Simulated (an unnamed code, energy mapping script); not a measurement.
# NiS in the NiAs structure: energy mapping under PBE+U (4.2 eV) (isotropic strain to volume × 0.94)

Wanted: the magnetic order of NiS in the NiAs structure, its couplings and an estimate of its ordering temperature, by PBE+U (4.2 eV).

Main program and level: unnamed code; PBE with U = 4.2 eV on Ni d, ortho-atomic projectors; plane waves, U on orthogonalised atomic orbitals unless named otherwise, collinear spin, no spin–orbit coupling.

This is a report of a sequence of runs, with most program output left out.

In doubt: warnings of the run leave room for a lower electronic state (steps 2, 5), so energies may not be the lowest and differences between runs may mislead.

### Step 1. Starting point

The structure is hexagonal, space group P6_3/mmc (No. 194). The conventional cell has a = 3.501 Å, b = 3.501 Å, c = 5.627 Å, α = 90.00°, β = 90.00°, γ = 120.00°. Ni has 6 S at 2.46 Å nearest. S has 6 Ni at 2.46 Å nearest. NiAs prototype, lattice guessed from radii. Farther neighbours and most contacts between anions are not listed.

This cell was built for the study (NiAs prototype, lattice guessed from radii), not taken from an experiment; the compound need not form in this structure.

The parent cell was relaxed beforehand in the unnamed code under PBE with U = 6.9 eV on Ni d, ortho-atomic projectors, from parallel moments.

This cell differs from the relaxed one by: isotropic strain to volume × 0.94. Atoms follow the cell and are not relaxed.

A Hubbard U penalises fractional filling of the shell. It raises the cost of virtual hops to the neighbours, so couplings that rest on such hops usually weaken.

### Step 2. One set of occupation matrices for all orders

A corrected shell can settle in several orbital fillings. One parallel run, with an occupation width a fifth wider than the orders use, therefore is to supply the occupation matrices. All orders start from them.

input.yaml reads:

```yaml
crystal:
  lattice:
    - [3.5012145576, 0.0, 0.0]
    - [-1.7506072793, 3.0321407515, 0.0]
    - [0.0, 0.0, 5.6265777098]
  atoms:
    - { symbol: Ni, position: [0.0, 0.0, 0.0], spin: 2.0 }
    - { symbol: Ni, position: [0.0, 0.0, 0.5], spin: 2.0 }
    - { symbol: S, position: [0.333333333, 0.666666667, 0.25] }
    - { symbol: S, position: [0.666666667, 0.333333333, 0.75] }
magnetization:
  spin_polarized: true
kpoints:
  mp_grid: { grid: [8, 8, 5] }
hamiltonian:
  xc: pbe
  hubbard:
    sites: [{ species: Ni, l: d, u_eff: 4.2 }]
    projectors: ortho-atomic
scf:
  occupations: { method: fermi_dirac, width: 0.036 }
output:
  eigenvalues: true
```

Command:

```bash
> dft run input.yaml --threads 4 --pin off --max-ram 8192MiB --backend cpu --events-out ev --progress --plain --runs-dir out
```

The job ended after 3.6 s (4 threads of Arm Neoverse V2, shared host; peak memory 0.42 GiB).

Numbers from this step:

| Quantity | Value |
| --- | --- |
| final state | ferromagnetic |
| electrons in the corrected shells | 8.531, 8.531 e |
| largest moment | 1.473 μB |

### Step 3. Order 1: parallel, cell A of 4 atoms

Each cell gets its own parallel run on the same mesh, so that most of the mesh error cancels in the differences.

input.yaml, the sections that differ from step 2:

```yaml
hamiltonian:
  xc: pbe
  hubbard:
    sites:
      - { species: Ni, l: d, u_eff: 4.2 }
      - { site: 0, l: d, u_eff: 4.2, starting_ns: [{ spin: up, occupation_matrix: ni1_major }, { spin: down, occupation_matrix: ni1_minor }] }
      - { site: 1, l: d, u_eff: 4.2, starting_ns: [{ spin: up, occupation_matrix: ni2_major }, { spin: down, occupation_matrix: ni2_minor }] }
    projectors: ortho-atomic
    occupation_matrices:
      ni1_major:
        matrix:
          - [0.993, 0.0, 0.0, 0.0, 0.0]
          - [0.0, 0.992, 0.0, 0.0, -0.002]
          - [0.0, 0.0, 0.992, -0.002, 0.0]
          - [0.0, 0.0, -0.002, 0.993, 0.0]
          - [0.0, -0.002, 0.0, 0.0, 0.993]
      ni1_minor:
        matrix:
          - [0.987, 0.0, 0.0, 0.0, 0.0]
          - [0.0, 0.531, 0.0, 0.0, -0.322]
          - [0.0, 0.0, 0.531, -0.322, 0.0]
          - [0.0, 0.0, -0.322, 0.76, 0.0]
          - [0.0, -0.322, 0.0, 0.0, 0.76]
      ni2_major:
        matrix:
          - [0.993, 0.0, 0.0, 0.0, 0.0]
          - [0.0, 0.992, 0.0, 0.0, 0.002]
          - [0.0, 0.0, 0.992, 0.002, 0.0]
          - [0.0, 0.0, 0.002, 0.993, 0.0]
          - [0.0, 0.002, 0.0, 0.0, 0.993]
      ni2_minor:
        matrix:
          - [0.987, 0.0, 0.0, 0.0, 0.0]
          - [0.0, 0.531, 0.0, 0.0, 0.322]
          - [0.0, 0.0, 0.531, 0.322, 0.0]
          - [0.0, 0.0, 0.322, 0.76, 0.0]
          - [0.0, 0.322, 0.0, 0.0, 0.76]
scf:
  occupations: { method: fermi_dirac, width: 0.03 }
# crystal, magnetization, kpoints, output: as in step 2
```

The job ended after 2.6 s (4 threads; peak memory 0.41 GiB).

Spin moment in the sphere by atom:

```
atom  spin moment in the sphere (μB)
 Ni1                            1.47
 Ni2                            1.47
  S3                            0.28
  S4                            0.28
```

The run ends ferromagnetic.

### Step 4. Order 2: compensated +−, cell A of 4 atoms

This order reverses 2 of the 2 neighbours at 2.81 Å, 0 of the 6 neighbours at 3.50 Å and 0 of the 2 neighbours at 5.63 Å, counted for an average magnetic atom.

Changes to input.yaml since step 3:

```diff
@@ -7,3 +7,3 @@
     - { symbol: Ni, position: [0.0, 0.0, 0.0], spin: 2.0 }
-    - { symbol: Ni, position: [0.0, 0.0, 0.5], spin: 2.0 }
+    - { symbol: Ni, position: [0.0, 0.0, 0.5], spin: -2.0 }
     - { symbol: S, position: [0.333333333, 0.666666667, 0.25] }
@@ -20,3 +20,3 @@
       - { site: 0, l: d, u_eff: 4.2, starting_ns: [{ spin: up, occupation_matrix: ni1_major }, { spin: down, occupation_matrix: ni1_minor }] }
-      - { site: 1, l: d, u_eff: 4.2, starting_ns: [{ spin: up, occupation_matrix: ni2_major }, { spin: down, occupation_matrix: ni2_minor }] }
+      - { site: 1, l: d, u_eff: 4.2, starting_ns: [{ spin: up, occupation_matrix: ni2_minor }, { spin: down, occupation_matrix: ni2_major }] }
     projectors: ortho-atomic
```

The job ended after 3.6 s (4 threads; peak memory 0.44 GiB).

Spin moment in the sphere by atom:

```
atom  spin moment in the sphere (μB)
 Ni1                            1.32
 Ni2                           -1.32
  S3                            0.00
  S4                            0.00
```

The run ends antiferromagnetic, 262.68 meV a magnetic atom below the parallel order of its cell.

### Step 5. Order 3: parallel, cell B of 8 atoms

A new cell needs its own zero of energy.

Changes to input.yaml since step 4:

```diff
@@ -2,10 +2,14 @@
   lattice:
-    - [3.5012145576, 0.0, 0.0]
-    - [-1.7506072793, 3.0321407515, 0.0]
-    - [0.0, 0.0, 5.6265777098]
+    - [-3.5012145576, 0.0, 0.0]
+    - [-1.0e-09, 6.0642815031, 0.0]
+    - [1.7506072793, -3.0321407515, -5.6265777098]
   atoms:
     - { symbol: Ni, position: [0.0, 0.0, 0.0], spin: 2.0 }
-    - { symbol: Ni, position: [0.0, 0.0, 0.5], spin: -2.0 }
-    - { symbol: S, position: [0.333333333, 0.666666667, 0.25] }
-    - { symbol: S, position: [0.666666667, 0.333333333, 0.75] }
+    - { symbol: Ni, position: [0.5, 0.5, 0.0], spin: 2.0 }
+    - { symbol: Ni, position: [0.75, 0.75, 0.5], spin: 2.0 }
+    - { symbol: Ni, position: [0.25, 0.25, 0.5], spin: 2.0 }
+    - { symbol: S, position: [0.875, 0.208333334, 0.75] }
+    - { symbol: S, position: [0.375, 0.708333333, 0.75] }
+    - { symbol: S, position: [0.125, 0.791666666, 0.25] }
+    - { symbol: S, position: [0.625, 0.291666667, 0.25] }
 magnetization:
@@ -13,3 +17,3 @@
 kpoints:
-  mp_grid: { grid: [8, 8, 5] }
+  mp_grid: { grid: [10, 5, 10] }
 hamiltonian:
@@ -20,3 +24,5 @@
       - { site: 0, l: d, u_eff: 4.2, starting_ns: [{ spin: up, occupation_matrix: ni1_major }, { spin: down, occupation_matrix: ni1_minor }] }
-      - { site: 1, l: d, u_eff: 4.2, starting_ns: [{ spin: up, occupation_matrix: ni2_minor }, { spin: down, occupation_matrix: ni2_major }] }
+      - { site: 1, l: d, u_eff: 4.2, starting_ns: [{ spin: up, occupation_matrix: ni1_major }, { spin: down, occupation_matrix: ni1_minor }] }
+      - { site: 2, l: d, u_eff: 4.2, starting_ns: [{ spin: up, occupation_matrix: ni2_major }, { spin: down, occupation_matrix: ni2_minor }] }
+      - { site: 3, l: d, u_eff: 4.2, starting_ns: [{ spin: up, occupation_matrix: ni2_major }, { spin: down, occupation_matrix: ni2_minor }] }
     projectors: ortho-atomic
```

It took 36 s on 4 threads; peak memory 1.3 GiB.

The run ends ferromagnetic. For each magnetic atom its energy differs from the parallel run of the first cell by 3.93 meV, an error that one common reference would have brought in.

### Step 6. Compensated +−+− start in cell B (8 atoms)

This order reverses 1 of the 2 neighbours at 2.81 Å, 4 of the 6 neighbours at 3.50 Å and 2 of the 2 neighbours at 5.63 Å, counted for an average magnetic atom.

Changes to input.yaml since step 5:

```diff
@@ -7,5 +7,5 @@
     - { symbol: Ni, position: [0.0, 0.0, 0.0], spin: 2.0 }
-    - { symbol: Ni, position: [0.5, 0.5, 0.0], spin: 2.0 }
+    - { symbol: Ni, position: [0.5, 0.5, 0.0], spin: -2.0 }
     - { symbol: Ni, position: [0.75, 0.75, 0.5], spin: 2.0 }
-    - { symbol: Ni, position: [0.25, 0.25, 0.5], spin: 2.0 }
+    - { symbol: Ni, position: [0.25, 0.25, 0.5], spin: -2.0 }
     - { symbol: S, position: [0.875, 0.208333334, 0.75] }
@@ -24,5 +24,5 @@
       - { site: 0, l: d, u_eff: 4.2, starting_ns: [{ spin: up, occupation_matrix: ni1_major }, { spin: down, occupation_matrix: ni1_minor }] }
-      - { site: 1, l: d, u_eff: 4.2, starting_ns: [{ spin: up, occupation_matrix: ni1_major }, { spin: down, occupation_matrix: ni1_minor }] }
+      - { site: 1, l: d, u_eff: 4.2, starting_ns: [{ spin: up, occupation_matrix: ni1_minor }, { spin: down, occupation_matrix: ni1_major }] }
       - { site: 2, l: d, u_eff: 4.2, starting_ns: [{ spin: up, occupation_matrix: ni2_major }, { spin: down, occupation_matrix: ni2_minor }] }
-      - { site: 3, l: d, u_eff: 4.2, starting_ns: [{ spin: up, occupation_matrix: ni2_major }, { spin: down, occupation_matrix: ni2_minor }] }
+      - { site: 3, l: d, u_eff: 4.2, starting_ns: [{ spin: up, occupation_matrix: ni2_minor }, { spin: down, occupation_matrix: ni2_major }] }
     projectors: ortho-atomic
```

The job ended after 65 s (4 threads; peak memory 1.3 GiB).

The run ends antiferromagnetic, 151.69 meV a magnetic atom below the parallel order of its cell.

### Step 7. Order 5: uncompensated +++−, cell B of 8 atoms

This order reverses 1 of the 2 neighbours at 2.81 Å, 2 of the 6 neighbours at 3.50 Å and 1 of the 2 neighbours at 5.63 Å, counted for an average magnetic atom.

Changes to input.yaml since step 6:

```diff
@@ -7,3 +7,3 @@
     - { symbol: Ni, position: [0.0, 0.0, 0.0], spin: 2.0 }
-    - { symbol: Ni, position: [0.5, 0.5, 0.0], spin: -2.0 }
+    - { symbol: Ni, position: [0.5, 0.5, 0.0], spin: 2.0 }
     - { symbol: Ni, position: [0.75, 0.75, 0.5], spin: 2.0 }
@@ -24,3 +24,3 @@
       - { site: 0, l: d, u_eff: 4.2, starting_ns: [{ spin: up, occupation_matrix: ni1_major }, { spin: down, occupation_matrix: ni1_minor }] }
-      - { site: 1, l: d, u_eff: 4.2, starting_ns: [{ spin: up, occupation_matrix: ni1_minor }, { spin: down, occupation_matrix: ni1_major }] }
+      - { site: 1, l: d, u_eff: 4.2, starting_ns: [{ spin: up, occupation_matrix: ni1_major }, { spin: down, occupation_matrix: ni1_minor }] }
       - { site: 2, l: d, u_eff: 4.2, starting_ns: [{ spin: up, occupation_matrix: ni2_major }, { spin: down, occupation_matrix: ni2_minor }] }
```

It took 58 s on 4 threads; peak memory 1.8 GiB.

The run ends ferrimagnetic, 137.56 meV a magnetic atom below the parallel order of its cell.

### Step 8. Run 6 (parallel; cell C, 8 atoms)

The parallel order again, as the reference for this cell.

This run holds the same structure in another cell (b 6.064 → 3.501 Å, c 6.627 → 11.253 Å, α 117.2 → 90.0°, β 105.3 → 90.0°, γ 90.0 → 120.0°).

Changes to input.yaml since step 7:

```diff
@@ -2,14 +2,14 @@
   lattice:
-    - [-3.5012145576, 0.0, 0.0]
-    - [-1.0e-09, 6.0642815031, 0.0]
-    - [1.7506072793, -3.0321407515, -5.6265777098]
+    - [3.5012145576, 0.0, 0.0]
+    - [-1.7506072793, 3.0321407515, 0.0]
+    - [0.0, 0.0, 11.2531554197]
   atoms:
     - { symbol: Ni, position: [0.0, 0.0, 0.0], spin: 2.0 }
-    - { symbol: Ni, position: [0.5, 0.5, 0.0], spin: 2.0 }
-    - { symbol: Ni, position: [0.75, 0.75, 0.5], spin: 2.0 }
-    - { symbol: Ni, position: [0.25, 0.25, 0.5], spin: -2.0 }
-    - { symbol: S, position: [0.875, 0.208333334, 0.75] }
-    - { symbol: S, position: [0.375, 0.708333333, 0.75] }
-    - { symbol: S, position: [0.125, 0.791666666, 0.25] }
-    - { symbol: S, position: [0.625, 0.291666667, 0.25] }
+    - { symbol: Ni, position: [0.0, 0.0, 0.5], spin: 2.0 }
+    - { symbol: Ni, position: [0.0, 0.0, 0.25], spin: 2.0 }
+    - { symbol: Ni, position: [0.0, 0.0, 0.75], spin: 2.0 }
+    - { symbol: S, position: [0.333333333, 0.666666667, 0.125] }
+    - { symbol: S, position: [0.333333333, 0.666666667, 0.625] }
+    - { symbol: S, position: [0.666666667, 0.333333333, 0.375] }
+    - { symbol: S, position: [0.666666667, 0.333333333, 0.875] }
 magnetization:
@@ -17,3 +17,3 @@
 kpoints:
-  mp_grid: { grid: [10, 5, 10] }
+  mp_grid: { grid: [8, 8, 3] }
 hamiltonian:
@@ -26,3 +26,3 @@
       - { site: 2, l: d, u_eff: 4.2, starting_ns: [{ spin: up, occupation_matrix: ni2_major }, { spin: down, occupation_matrix: ni2_minor }] }
-      - { site: 3, l: d, u_eff: 4.2, starting_ns: [{ spin: up, occupation_matrix: ni2_minor }, { spin: down, occupation_matrix: ni2_major }] }
+      - { site: 3, l: d, u_eff: 4.2, starting_ns: [{ spin: up, occupation_matrix: ni2_major }, { spin: down, occupation_matrix: ni2_minor }] }
     projectors: ortho-atomic
```

It took 6.2 s on 4 threads; peak memory 0.62 GiB.

The run ends ferromagnetic. For each magnetic atom its energy differs from the parallel run of the first cell by 1.21 meV, an error that one common reference would have brought in.

### Step 9. Compensated +−+− start in cell C (8 atoms)

This order reverses 1 of the 2 neighbours at 2.81 Å, 0 of the 6 neighbours at 3.50 Å and 2 of the 2 neighbours at 5.63 Å, counted for an average magnetic atom.

Changes to input.yaml since step 8:

```diff
@@ -7,5 +7,5 @@
     - { symbol: Ni, position: [0.0, 0.0, 0.0], spin: 2.0 }
-    - { symbol: Ni, position: [0.0, 0.0, 0.5], spin: 2.0 }
+    - { symbol: Ni, position: [0.0, 0.0, 0.5], spin: -2.0 }
     - { symbol: Ni, position: [0.0, 0.0, 0.25], spin: 2.0 }
-    - { symbol: Ni, position: [0.0, 0.0, 0.75], spin: 2.0 }
+    - { symbol: Ni, position: [0.0, 0.0, 0.75], spin: -2.0 }
     - { symbol: S, position: [0.333333333, 0.666666667, 0.125] }
@@ -24,5 +24,5 @@
       - { site: 0, l: d, u_eff: 4.2, starting_ns: [{ spin: up, occupation_matrix: ni1_major }, { spin: down, occupation_matrix: ni1_minor }] }
-      - { site: 1, l: d, u_eff: 4.2, starting_ns: [{ spin: up, occupation_matrix: ni1_major }, { spin: down, occupation_matrix: ni1_minor }] }
+      - { site: 1, l: d, u_eff: 4.2, starting_ns: [{ spin: up, occupation_matrix: ni1_minor }, { spin: down, occupation_matrix: ni1_major }] }
       - { site: 2, l: d, u_eff: 4.2, starting_ns: [{ spin: up, occupation_matrix: ni2_major }, { spin: down, occupation_matrix: ni2_minor }] }
-      - { site: 3, l: d, u_eff: 4.2, starting_ns: [{ spin: up, occupation_matrix: ni2_major }, { spin: down, occupation_matrix: ni2_minor }] }
+      - { site: 3, l: d, u_eff: 4.2, starting_ns: [{ spin: up, occupation_matrix: ni2_minor }, { spin: down, occupation_matrix: ni2_major }] }
     projectors: ortho-atomic
```

It took 5.8 s on 4 threads; peak memory 0.56 GiB.

The run ends antiferromagnetic, 169.24 meV a magnetic atom below the parallel order of its cell.

### Step 10. Mapping onto a Heisenberg model

Each energy difference is a sum of couplings weighted by the pairs that the order reverses. A few near shells are fitted to the differences by least squares. Energies are those extrapolated to zero occupation width, not the free energies F.

Energies from the parallel order of the same cell:

```
                       order  atoms  energy (meV a magnetic atom)  moments (μB)  moments kept as typed  opposed neighbours at 2.81, 3.50, 5.63 Å
          parallel in cell A      4                          0.00          1.47                    yes                                   0, 0, 0
    compensated +− in cell A      4                       -262.68          1.32                    yes                                   2, 0, 0
          parallel in cell B      8                          0.00          1.48                    yes                                   0, 0, 0
  compensated +−+− in cell B      8                       -151.69          1.39                    yes                                   1, 4, 2
uncompensated +++− in cell B      8                       -137.56  1.29 to 1.52                    yes                                   1, 2, 1
          parallel in cell C      8                          0.00          1.47                    yes                                   0, 0, 0
  compensated +−+− in cell C      8                       -169.24          1.38                    yes                                   1, 0, 2
```

The Heisenberg fit (each pair counts twice, positive J is ferromagnetic):

```
 pair  distance (Å)  neighbours  J (meV)
Ni–Ni          2.81           2    -65.5
Ni–Ni          3.50           6     2.38
Ni–Ni          5.63           2    -9.57
```

Limits of this fit: near shells that these orders cannot separate enter the values; some orders are gapless and others have a gap.

### Step 11. Beside the first set of runs

The first set of orders, under PBE+U (4.2 eV), isotropic strain to volume × 1, took 12 min of CPU time summed over its finished orders (seed run apart), these 12 min.

```
                                  quantity  this set  first set
J at 2.81 Å (2.87 Å in the first set), meV     -65.5      -56.4
J at 3.50 Å (3.57 Å in the first set), meV      2.38       2.25
J at 5.63 Å (5.74 Å in the first set), meV     -9.57      -8.09
```

The coupling that led in the first set goes from -56.4 to -65.5 meV.

### Step 12. Results

```json
{
  "lowest order tried": "compensated +− in cell A",
  "largest fitted value (a combination of shells), Ni–Ni at 2.81 Å": "-65.5 meV"
}
```

Of the orders tried, NiS in the NiAs structure (isotropic strain to volume × 0.94) prefers the order “compensated +− in cell A” under PBE+U (4.2 eV), with 2 of 2 neighbours at 2.81 Å, 0 of 6 neighbours at 3.50 Å and 0 of 2 neighbours at 5.63 Å opposed. The largest fitted coupling is the Ni–Ni pair at 2.81 Å, antiferromagnetic at -65 meV, across a ligand at about 70°. The orders also reverse pairs at 4.49 and 6.06 Å, which are not fitted, so the fitted values hold their part too. The 4 differences hold only 3 independent equations for a pair model, so the fit of 3 couplings has none to spare and its small miss tests the pair form alone. In the fitted orders moments change by up to 13 % against the parallel run of the same cell, so the mapping is rough. With a near shell that the orders cannot separate, no temperature is given. The fit is in doubt: some orders are gapless and others have a gap. The couplings are then rough, the small ones most of all. The cell was built from a prototype and relaxed before the change was imposed without further relaxation; a distortion that needs a larger cell, or another structure that the compound may prefer, is not captured.

[Logs and program files are shortened in this print: banners, set-up blocks, solver, clock and traceback lines can be left out without a mark of their own.]

[Logs are printed without paths, hosts, clocks, repeated set-up lines and the standing remarks that a program may print on its own settings, such as how far it seeks lower states.]

[Hosts, paths, dates, database ids (printed as entryN), source tags and the programs' standing remarks are cut or masked in the printed files.]

[Where a cell is said to come from a database of computed structures, the database is the Materials Project.]
